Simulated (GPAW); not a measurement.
# A Ta chain with an O atom bridging one bond: converging a transmission, part 3 of 4

Aim: the cheapest settings that leave the conductance of a Ta chain with an O atom bridging one bond unchanged.

GPAW 26.7.0; GPAW LCAO, PAW setups; Landauer transmission from Green's functions with principal layers (ASE), zero bias.

So far, transmission at the Fermi level (one spin): step 2 (base settings) 4.44; step 4 (k-points along the lead 12, n lead 4, period 9.6 Å) 4.44; step 7 (varying the lead periods between scatterer and principal layer …) 4.40; step 8 (lead periods between scatterer and principal layer, 13 atoms …) 4.41; step 9 (19 atoms, SCF mesh 1×1×2) 4.42.

## Step 12: K-points along the lead: lead_nz = 2

The lead's own mesh along the current sets its density and potential; where the lead is aligned to the junction's end layer, a rigid shift drops out.

This step: GPAW LCAO, PAW setups; Landauer transmission from Green's functions with principal layers (ASE), zero bias (GPAW 26.7.0).

System of this step: Ta chain with an O atom bridging one bond. The cell holds 15 atoms: 14 Ta and 1 O. Cell: a = 9.000 Å, b = 9.000 Å, c = 33.800 Å, α = 90.0°, β = 90.0°, γ = 90.0°. Regions: left lead, 7 atoms (7 Ta); channel, 1 atom (1 O); right lead, 7 atoms (7 Ta). Vacuum lies along a and b. The structure is stacked along c, and the current runs across the ab planes.

Contents of run.py:

```python
import json
import numpy as np
from ase import Atoms
from ase.transport.calculators import TransportCalculator
from gpaw import GPAW, FermiDirac
from gpaw.lcao.tools import get_lcao_hamiltonian
from scipy.linalg import eigh

# The junction with lead layers at both ends, along the third cell vector
device = Atoms(
    ['Ta', 'Ta', 'Ta', 'Ta', 'Ta', 'Ta', 'Ta', 'O', 'Ta', 'Ta', 'Ta', 'Ta', 'Ta', 'Ta', 'Ta'],
    positions=[
        [4.50000, 4.50000, 1.20000],
        [4.50000, 4.50000, 3.60000],
        [4.50000, 4.50000, 6.00000],
        [4.50000, 4.50000, 8.40000],
        [4.50000, 4.50000, 10.80000],
        [4.50000, 4.50000, 13.20000],
        [4.50000, 4.50000, 15.60000],
        [5.49224, 4.50000, 16.90000],
        [4.50000, 4.50000, 18.20000],
        [4.50000, 4.50000, 20.60000],
        [4.50000, 4.50000, 23.00000],
        [4.50000, 4.50000, 25.40000],
        [4.50000, 4.50000, 27.80000],
        [4.50000, 4.50000, 30.20000],
        [4.50000, 4.50000, 32.60000]],
    cell=[[9.0, 0.0, 0.0], [0.0, 9.0, 0.0], [0.0, 0.0, 33.8]],
    pbc=True)

# One principal layer of the lead: the first 5 atoms of the device
lead = Atoms(
    ['Ta', 'Ta', 'Ta', 'Ta', 'Ta'],
    positions=[
        [4.50000, 4.50000, 1.20000],
        [4.50000, 4.50000, 3.60000],
        [4.50000, 4.50000, 6.00000],
        [4.50000, 4.50000, 8.40000],
        [4.50000, 4.50000, 10.80000]],
    cell=[[9.0, 0.0, 0.0], [0.0, 9.0, 0.0], [0.0, 0.0, 12.0]],
    pbc=True)

settings = dict(mode='lcao', basis='dzp', xc='PBE', h=0.18,
                occupations=FermiDirac(0.1), maxiter=250,
                mixer=dict(beta=0.1, nmaxold=8, weight=100.0),
                convergence=dict(density=0.0001))
energies = np.arange(-3, 3 + 1e-9, 0.075)
eta = 0.0001
n1, n2 = 1, 1
# k and -k transmit alike, so half of the mesh across the current serves
mesh = [(i, j) for i in range(n1) for j in range(n2) if (i, j) <= (-i % n1, -j % n2)]
weights = np.array([1 if (i, j) == (-i % n1, -j % n2) else 2 for i, j in mesh]) / (n1 * n2)

# [... helper functions left out ...]
fermi_lead = ground_state(lead, (1, 1, 2), 'lead.txt')
fermi_device = ground_state(device, (1, 1, 3), 'device.txt')
# [... loop over the mesh left out, but for ...]
        # Shift the lead onto the potential of the device's first layer
        shift = ((H[:, 0, 0] - H0[:, 0, 0]) / S0[0, 0]).real.mean()
# [...]
kT = 8.617333e-5 * 300
bias = [0.1, 0.2, 0.5, 1.0, 1.5, 2.0]
# [... integrals and printing left out ...]
```

Command:

```
> OMP_NUM_THREADS=1 OPENBLAS_NUM_THREADS=2 python run.py
```

The program printed:

```text
basis functions: device 419, principal layer 145
Fermi level: lead -2.2783 eV, device -2.2513 eV; lead shifted by 0.1076 eV
largest coupling past the next layer 9.05e-08 eV, largest misfit of the first layer 0.126 eV
  E-E_F (eV)   T (one spin)  [channel counts left out]
    -3.000    7.2616e-01
    -2.925    8.1261e-01
    -2.850    8.8502e-01
    -2.775    9.4035e-01
    -2.700    9.7727e-01
    -2.625    9.9595e-01
    -2.550    9.9744e-01
    -2.475    9.8207e-01
    -2.400    9.4148e-01
    -2.325    9.6317e-01
    -2.250    9.6741e-01
    -2.175    9.6942e-01
    -2.100    9.7615e-01
    -2.025    9.8721e-01
    -1.950    1.0008e+00
    -1.875    1.0157e+00
[...]
2.475    6.7693e-01
     2.550    8.5866e-01
     2.625    9.7458e-01
     2.700    9.9653e-01
     2.775    9.5351e-01
     2.850    8.8029e-01
     2.925    7.9756e-01
     3.000    7.1444e-01
conductance at 300 K: 4.4041 G0 a cell; thermopower -5.514 uV/K
current from the zero-bias T(E) at 0.1 V: 33.83 uA
current from the zero-bias T(E) at 0.2 V: 66.166 uA
current from the zero-bias T(E) at 0.5 V: 155.48 uA
current from the zero-bias T(E) at 1.0 V: 297.71 uA
current from the zero-bias T(E) at 1.5 V: 429.79 uA
current from the zero-bias T(E) at 2.0 V: 553.45 uA
```

It took 3.5 min on 2 threads of Intel Xeon 6975P-C (Granite Rapids), shared host; peak memory 2 GiB.

Numbers from this step:

- conductance: 4.404 G₀
- largest coupling past the next principal layer: 9.05e-8 eV
- largest misfit of the first principal layer: 0.1261 eV
- shift that aligns the lead: 0.1076 eV
- basis functions of the junction: 419
- transmission at the Fermi level (one spin): 4.569

One spin. The transmission, zone mean by energy, zero at the Fermi level:

| energy (eV) | transmission, zone mean |
| --- | --- |
| -3.00 | 0.726 |
| -2.85 | 0.885 |
| -2.70 | 0.977 |
| -2.55 | 0.997 |
| -2.33 | 0.963 |
| -2.17 | 0.969 |
| -2.02 | 0.987 |
| -1.88 | 1.02 |
| -1.73 | 1.06 |
| -1.57 | 1.29 |
| -1.35 | 1.55 |
| -1.20 | 1.75 |
| -1.05 | 1.90 |
| -0.90 | 2.00 |
| -0.75 | 2.10 |
| -0.60 | 2.23 |
| -0.38 | 2.62 |
| -0.23 | 3.04 |
| -0.07 | 4.08 |
| 0.00 | 4.57 |
| 0.07 | 4.42 |
| 0.23 | 4.68 |
| 0.30 | 4.77 |
| 0.38 | 4.72 |
| 0.60 | 4.63 |
| 0.75 | 4.51 |
| 0.90 | 4.35 |
| 1.05 | 4.08 |
| 1.20 | 3.43 |
| 1.35 | 2.13 |
| 1.57 | 2.06 |
| 1.73 | 1.61 |
| 1.88 | 1.23 |
| 2.02 | 0.602 |
| 2.17 | 0.153 |
| 2.33 | 0.638 |
| 2.55 | 0.859 |
| 2.70 | 0.997 |
| 2.85 | 0.880 |
| 3.00 | 0.714 |

Not self-consistent under bias; the bias window is split evenly. The current through one cell, from the zero-bias transmission by bias:

| bias (V) | current through one cell, from the zero-bias transmission (mA) |
| --- | --- |
| 0.100 | 0.0338 |
| 0.200 | 0.0662 |
| 0.500 | 0.155 |
| 1.000 | 0.298 |
| 1.500 | 0.430 |
| 2.000 | 0.553 |

The conductance, 4.40 G₀, lies 0.2 % below that of the base run.

## Step 13: Varying the k-points along the lead: lead_nz = 4

run.py: that of step 12 with these lines changed.

```diff
@@ -54,3 +54,3 @@
 # [... helper functions left out ...]
-fermi_lead = ground_state(lead, (1, 1, 2), 'lead.txt')
+fermi_lead = ground_state(lead, (1, 1, 4), 'lead.txt')
 fermi_device = ground_state(device, (1, 1, 3), 'device.txt')
```

The program printed:

```text
basis functions: device 419, principal layer 145
Fermi level: lead -2.2841 eV, device -2.2513 eV; lead shifted by 0.0375 eV
largest coupling past the next layer 9.07e-08 eV, largest misfit of the first layer 0.062 eV
  E-E_F (eV)   T (one spin)  channels
    -3.000    7.2656e-01    1.0000
    -2.925    8.1170e-01    1.0000
    -2.850    8.8235e-01    1.0000
    -2.775    9.3677e-01    1.0000
    -2.700    9.7413e-01    1.0000
    -2.625    9.9431e-01    1.0000
    -2.550    9.9771e-01    1.0000
    -2.475    9.8403e-01    1.0000
    -2.400    9.4451e-01    1.0000
    -2.325    9.6500e-01    3.0000
    -2.250    9.6858e-01    3.0000
    -2.175    9.7032e-01    3.0000
    -2.100    9.7691e-01    3.0000
    -2.025    9.8786e-01    3.0000
    -1.950    1.0012e+00    3.0000
    -1.875    1.0155e+00    3.0000
[...]
2.475    6.6295e-01    1.0000
     2.550    8.4684e-01    1.0000
     2.625    9.6988e-01    1.0000
     2.700    9.9727e-01    1.0000
     2.775    9.5474e-01    1.0000
     2.850    8.7865e-01    1.0000
     2.925    7.9214e-01    1.0000
     3.000    7.0592e-01    1.0000
conductance at 300 K: 4.4369 G0 a cell; thermopower -3.102 uV/K
current from the zero-bias T(E) at 0.1 V: 34.268 uA
current from the zero-bias T(E) at 0.2 V: 67.95 uA
current from the zero-bias T(E) at 0.5 V: 162.36 uA
current from the zero-bias T(E) at 1.0 V: 305.15 uA
current from the zero-bias T(E) at 1.5 V: 437.61 uA
current from the zero-bias T(E) at 2.0 V: 560.76 uA
```

Wall time 3.5 min (2 threads); peak memory 2 GiB.

Numbers from this step:

```
conductance                                             : 4.437 G₀
largest coupling past the next principal layer          : 9.07e-8 eV
largest misfit of the first principal layer             : 0.06215 eV
shift that aligns the lead                              : 0.03750 eV
transmission at the Fermi level (one spin)              : 4.497
open channels of the lead at the Fermi level (one spin) : 6
```

One spin. Transmission, zone mean against energy, zero at the Fermi level:

| energy (eV) | transmission, zone mean |
| --- | --- |
| -3.00 | 0.727 |
| -2.77 | 0.937 |
| -2.55 | 0.998 |
| -2.40 | 0.945 |
| -2.17 | 0.970 |
| -1.95 | 1.00 |
| -1.73 | 1.05 |
| -1.57 | 1.44 |
| -1.35 | 1.81 |
| -1.12 | 1.85 |
| -0.90 | 1.97 |
| -0.75 | 2.09 |
| -0.53 | 2.37 |
| -0.30 | 2.86 |
| -0.07 | 4.27 |
| 0.00 | 4.50 |
| 0.07 | 4.49 |
| 0.30 | 4.72 |
| 0.53 | 4.64 |
| 0.75 | 4.52 |
| 0.90 | 4.35 |
| 1.12 | 3.77 |
| 1.35 | 2.17 |
| 1.57 | 2.01 |
| 1.73 | 1.64 |
| 1.95 | 1.07 |
| 2.17 | 0.142 |
| 2.40 | 0.523 |
| 2.55 | 0.847 |
| 2.70 | 0.997 |
| 2.77 | 0.955 |
| 3.00 | 0.706 |

Crossings of the lead's bands, unfolded to its shortest repeat. Open channels, zone mean against energy, zero at the Fermi level:

| energy (eV) | open channels, zone mean |
| --- | --- |
| -3.0000 | 1 |
| -2.7750 | 1 |
| -2.4750 | 1 |
| -2.2500 | 3 |
| -2.0250 | 3 |
| -1.7250 | 3 |
| -1.5000 | 4 |
| -1.2750 | 4 |
| -0.9750 | 4 |
| -0.7500 | 4 |
| -0.5250 | 4 |
| -0.2250 | 4 |
| 0.0000 | 6 |
| 0.2250 | 6 |
| 0.5250 | 6 |
| 0.7500 | 6 |
| 0.9750 | 6 |
| 1.2750 | 6 |
| 1.5000 | 4 |
| 1.7250 | 4 |
| 2.0250 | 4 |
| 2.2500 | 1 |
| 2.4750 | 1 |
| 2.7750 | 1 |
| 3.0000 | 1 |

Not self-consistent under bias; the bias window is split evenly. Current through one cell, from the zero-bias transmission against bias:

| bias (V) | current through one cell, from the zero-bias transmission (mA) |
| --- | --- |
| 0.100 | 0.0343 |
| 0.200 | 0.0680 |
| 0.500 | 0.162 |
| 1.000 | 0.305 |
| 1.500 | 0.438 |
| 2.000 | 0.561 |

The conductance, 4.44 G₀, lies 0.5 % above that of the base run.

## Step 14: Varying the k-points along the lead: lead_nz = 8

run.py: that of step 13 with these lines changed.

```diff
@@ -54,3 +54,3 @@
 # [... helper functions left out ...]
-fermi_lead = ground_state(lead, (1, 1, 4), 'lead.txt')
+fermi_lead = ground_state(lead, (1, 1, 8), 'lead.txt')
 fermi_device = ground_state(device, (1, 1, 3), 'device.txt')
```

The program printed:

```text
basis functions: device 419, principal layer 145
Fermi level: lead -2.2728 eV, device -2.2513 eV; lead shifted by 0.0154 eV
largest coupling past the next layer 9.06e-08 eV, largest misfit of the first layer 0.043 eV
  E-E_F (eV)   T (one spin)  channels
    -3.000    7.2764e-01    1.0000
    -2.925    8.1713e-01    1.0000
    -2.850    8.9096e-01    1.0000
[...]
2.925    7.8854e-01    1.0000
     3.000    7.0217e-01    1.0000
conductance at 300 K: 4.4157 G0 a cell; thermopower -2.931 uV/K
current from the zero-bias T(E) at 0.1 V: 34.149 uA
current from the zero-bias T(E) at 0.2 V: 67.921 uA
current from the zero-bias T(E) at 0.5 V: 162.82 uA
current from the zero-bias T(E) at 1.0 V: 305.52 uA
current from the zero-bias T(E) at 1.5 V: 438.72 uA
current from the zero-bias T(E) at 2.0 V: 562.53 uA
```

Wall time 3.5 min (2 threads); peak memory 2 GiB.

One spin. The transmission, zone mean by energy, zero at the Fermi level:

| energy (eV) | transmission, zone mean |
| --- | --- |
| -3.00 | 0.728 |
| -2.85 | 0.891 |
| -2.70 | 0.980 |
| -2.55 | 0.997 |
| -2.33 | 0.961 |
| -2.17 | 0.976 |
| -2.02 | 0.992 |
| -1.88 | 1.01 |
| -1.73 | 1.23 |
| -1.57 | 1.35 |
| -1.35 | 1.53 |
| -1.20 | 1.67 |
| -1.05 | 1.82 |
| -0.90 | 1.97 |
| -0.75 | 2.12 |
| -0.60 | 2.29 |
| -0.38 | 2.67 |
| -0.23 | 3.02 |
| -0.07 | 4.28 |
| 0.00 | 4.45 |
| 0.07 | 4.50 |
| 0.23 | 4.64 |
| 0.38 | 4.69 |
| 0.60 | 4.63 |
| 0.75 | 4.55 |
| 0.90 | 4.39 |
| 1.05 | 4.07 |
| 1.20 | 3.50 |
| 1.35 | 2.16 |
| 1.57 | 1.97 |
| 1.73 | 1.69 |
| 1.88 | 1.35 |
| 2.02 | 0.710 |
| 2.17 | 0.140 |
| 2.33 | 0.622 |
| 2.55 | 0.842 |
| 2.70 | 0.997 |
| 2.85 | 0.876 |
| 3.00 | 0.702 |

The conductance equals that of the base run to 0.2 %.

## Step 15: K-points along the lead: lead_nz = 30

run.py: that of step 14 with these lines changed.

```diff
@@ -54,3 +54,3 @@
 # [... helper functions left out ...]
-fermi_lead = ground_state(lead, (1, 1, 8), 'lead.txt')
+fermi_lead = ground_state(lead, (1, 1, 30), 'lead.txt')
 fermi_device = ground_state(device, (1, 1, 3), 'device.txt')
```

The program printed:

```text
basis functions: device 419, principal layer 145
Fermi level: lead -2.2730 eV, device -2.2513 eV; lead shifted by 0.0095 eV
largest coupling past the next layer 9.06e-08 eV, largest misfit of the first layer 0.047 eV
  E-E_F (eV)   T (one spin)  [channel counts left out]
    -3.000    7.2785e-01
    -2.925    8.1746e-01
    -2.850    8.9130e-01
[...]
2.925    7.8912e-01
     3.000    7.0259e-01
conductance at 300 K: 4.4131 G0 a cell; thermopower -2.948 uV/K
current from the zero-bias T(E) at 0.1 V: 34.136 uA
current from the zero-bias T(E) at 0.2 V: 67.927 uA
current from the zero-bias T(E) at 0.5 V: 162.93 uA
current from the zero-bias T(E) at 1.0 V: 305.63 uA
current from the zero-bias T(E) at 1.5 V: 438.8 uA
current from the zero-bias T(E) at 2.0 V: 562.54 uA
```

It took 4.1 min on 2 threads; peak memory 2.1 GiB.

One spin. Table of transmission, zone mean by energy, zero at the Fermi level:

| energy (eV) | transmission, zone mean |
| --- | --- |
| -3.00 | 0.728 |
| -2.85 | 0.891 |
| -2.70 | 0.980 |
| -2.55 | 0.997 |
| -2.33 | 0.961 |
| -2.17 | 0.976 |
| -2.02 | 0.992 |
| -1.88 | 1.02 |
| -1.73 | 1.97 |
| -1.57 | 1.35 |
| -1.35 | 1.54 |
| -1.20 | 1.68 |
| -1.05 | 1.82 |
| -0.90 | 1.97 |
| -0.75 | 2.12 |
| -0.60 | 2.29 |
| -0.38 | 2.66 |
| -0.23 | 3.02 |
| -0.07 | 4.28 |
| 0.00 | 4.44 |
| 0.07 | 4.51 |
| 0.23 | 4.64 |
| 0.38 | 4.69 |
| 0.60 | 4.63 |
| 0.75 | 4.55 |
| 0.90 | 4.38 |
| 1.05 | 4.07 |
| 1.20 | 3.51 |
| 1.35 | 2.14 |
| 1.57 | 1.96 |
| 1.73 | 1.69 |
| 1.88 | 1.35 |
| 2.02 | 0.726 |
| 2.17 | 0.141 |
| 2.33 | 0.623 |
| 2.55 | 0.843 |
| 2.70 | 0.997 |
| 2.85 | 0.877 |
| 3.00 | 0.703 |

The conductance equals that of the base run to 0.2 %.

## Step 16: Convergence in the k-points along the lead

The runs and the base run on one axis.

This step: convergence of the conductance (GPAW 26.7.0).

Conductance against k-points along the lead:

| k-points along the lead | conductance (G₀) |
| --- | --- |
| 2.0 | 4.40 |
| 4.0 | 4.44 |
| 8.0 | 4.42 |
| 10.0 | 4.41 |
| 30.0 | 4.41 |

## Step 17: Varying the width of the vacuum box

The images of the wire across the vacuum must not overlap or polarise each other.

This step: GPAW LCAO, PAW setups; Landauer transmission from Green's functions with principal layers (ASE), zero bias (GPAW 26.7.0).

The cell differs from the one that the last finished run ended in (a 9.000 → 5.000 Å, b 9.000 → 5.000 Å).

Contents of run.py:

```python
import json
import numpy as np
from ase import Atoms
from ase.transport.calculators import TransportCalculator
from gpaw import GPAW, FermiDirac
from gpaw.lcao.tools import get_lcao_hamiltonian
from scipy.linalg import eigh

# The junction with lead layers at both ends, along the third cell vector
device = Atoms(
    ['Ta', 'Ta', 'Ta', 'Ta', 'Ta', 'Ta', 'Ta', 'O', 'Ta', 'Ta', 'Ta', 'Ta', 'Ta', 'Ta', 'Ta'],
    positions=[
        [2.50000, 2.50000, 1.20000],
        [2.50000, 2.50000, 3.60000],
        [2.50000, 2.50000, 6.00000],
        [2.50000, 2.50000, 8.40000],
        [2.50000, 2.50000, 10.80000],
        [2.50000, 2.50000, 13.20000],
        [2.50000, 2.50000, 15.60000],
        [3.49224, 2.50000, 16.90000],
        [2.50000, 2.50000, 18.20000],
        [2.50000, 2.50000, 20.60000],
        [2.50000, 2.50000, 23.00000],
        [2.50000, 2.50000, 25.40000],
        [2.50000, 2.50000, 27.80000],
        [2.50000, 2.50000, 30.20000],
        [2.50000, 2.50000, 32.60000]],
    cell=[[5.0, 0.0, 0.0], [0.0, 5.0, 0.0], [0.0, 0.0, 33.8]],
    pbc=True)

# One principal layer of the lead: the first 5 atoms of the device
lead = Atoms(
    ['Ta', 'Ta', 'Ta', 'Ta', 'Ta'],
    positions=[
        [2.50000, 2.50000, 1.20000],
        [2.50000, 2.50000, 3.60000],
        [2.50000, 2.50000, 6.00000],
        [2.50000, 2.50000, 8.40000],
        [2.50000, 2.50000, 10.80000]],
    cell=[[5.0, 0.0, 0.0], [0.0, 5.0, 0.0], [0.0, 0.0, 12.0]],
    pbc=True)

settings = dict(mode='lcao', basis='dzp', xc='PBE', h=0.18,
                occupations=FermiDirac(0.1), maxiter=250,
                mixer=dict(beta=0.1, nmaxold=8, weight=100.0),
                convergence=dict(density=0.0001))
energies = np.arange(-3, 3 + 1e-9, 0.075)
eta = 0.0001
n1, n2 = 1, 1
# k and -k transmit alike, so half of the mesh across the current serves
mesh = [(i, j) for i in range(n1) for j in range(n2) if (i, j) <= (-i % n1, -j % n2)]
weights = np.array([1 if (i, j) == (-i % n1, -j % n2) else 2 for i, j in mesh]) / (n1 * n2)

# [... helper functions left out ...]
fermi_lead = ground_state(lead, (1, 1, 10), 'lead.txt')
fermi_device = ground_state(device, (1, 1, 3), 'device.txt')
# [... loop over the mesh left out, but for ...]
        # Shift the lead onto the potential of the device's first layer
        shift = ((H[:, 0, 0] - H0[:, 0, 0]) / S0[0, 0]).real.mean()
# [...]
kT = 8.617333e-5 * 300
bias = [0.1, 0.2, 0.5, 1.0, 1.5, 2.0]
# [... integrals and printing left out ...]
```

The program printed:

```text
basis functions: device 419, principal layer 145
Fermi level: lead 0.9059 eV, device 0.9868 eV; lead shifted by 0.0075 eV
largest coupling past the next layer 9.06e-08 eV, largest misfit of the first layer 0.060 eV
  E-E_F (eV)   T (one spin)  [channel counts left out]
    -3.000    9.4945e-01
    -2.925    9.7259e-01
    -2.850    9.8690e-01
    -2.775    9.9479e-01
    -2.700    9.9823e-01
    -2.625    9.9860e-01
    -2.550    9.9650e-01
    -2.475    9.9152e-01
    -2.400    9.8092e-01
    -2.325    9.3320e-01
    -2.250    9.8711e-01
    -2.175    1.3518e+00
    -2.100    1.1321e+00
    -2.025    1.1725e+00
    -1.950    1.2209e+00
    -1.875    1.2681e+00
[...]
2.475    1.2100e+00
     2.550    1.1546e+00
     2.625    1.1147e+00
     2.700    1.0875e+00
     2.775    1.0708e+00
     2.850    1.0631e+00
     2.925    1.0635e+00
     3.000    1.0712e+00
conductance at 300 K: 3.4644 G0 a cell; thermopower -3.251 uV/K
current from the zero-bias T(E) at 0.1 V: 26.866 uA
current from the zero-bias T(E) at 0.2 V: 53.925 uA
current from the zero-bias T(E) at 0.5 V: 137.98 uA
current from the zero-bias T(E) at 1.0 V: 284.17 uA
current from the zero-bias T(E) at 1.5 V: 427.15 uA
current from the zero-bias T(E) at 2.0 V: 558.12 uA
```

Wall time 6.7 min (2 threads); peak memory 1.4 GiB.

Numbers from this step:

```yaml
conductance: 3.464 G₀
largest_misfit_of_the_first_principal_layer: 0.06003 eV
shift_that_aligns_the_lead: 0.007473 eV
transmission_at_the_fermi_level_one_spin: 3.459
```

One spin. Table of transmission, zone mean by energy, zero at the Fermi level:

| energy (eV) | transmission, zone mean |
| --- | --- |
| -3.00 | 0.949 |
| -2.85 | 0.987 |
| -2.70 | 0.998 |
| -2.55 | 0.996 |
| -2.33 | 0.933 |
| -2.17 | 1.35 |
| -2.02 | 1.17 |
| -1.88 | 1.27 |
| -1.73 | 1.35 |
| -1.57 | 1.43 |
| -1.35 | 1.57 |
| -1.20 | 1.70 |
| -1.05 | 1.85 |
| -0.90 | 2.03 |
| -0.75 | 2.26 |
| -0.60 | 2.72 |
| -0.38 | 3.02 |
| -0.23 | 3.18 |
| -0.07 | 3.37 |
| 0.00 | 3.46 |
| 0.07 | 3.56 |
| 0.23 | 4.19 |
| 0.38 | 4.57 |
| 0.60 | 4.77 |
| 0.75 | 4.73 |
| 0.90 | 4.67 |
| 1.05 | 4.63 |
| 1.20 | 4.57 |
| 1.35 | 4.43 |
| 1.57 | 4.07 |
| 1.73 | 3.40 |
| 1.88 | 2.73 |
| 2.02 | 2.38 |
| 2.17 | 2.03 |
| 2.33 | 1.39 |
| 2.55 | 1.15 |
| 2.70 | 1.09 |
| 2.85 | 1.06 |
| 3.00 | 1.07 |

Not self-consistent under bias; the bias window is split evenly. The current through one cell, from the zero-bias transmission by bias:

| bias (V) | current through one cell, from the zero-bias transmission (mA) |
| --- | --- |
| 0.100 | 0.0269 |
| 0.200 | 0.0539 |
| 0.500 | 0.138 |
| 1.000 | 0.284 |
| 1.500 | 0.427 |
| 2.000 | 0.558 |

The conductance, 3.46 G₀, lies 22 % below that of the base run.

[end of part 3 of 4]

[Logs are printed without paths, hosts, clocks, repeated set-up lines and the standing remarks that a program may print on its own settings, such as how far it seeks lower states.]

[Hosts, paths, dates, database ids (printed as entryN), source tags and the programs' standing remarks are cut or masked in the printed files.]
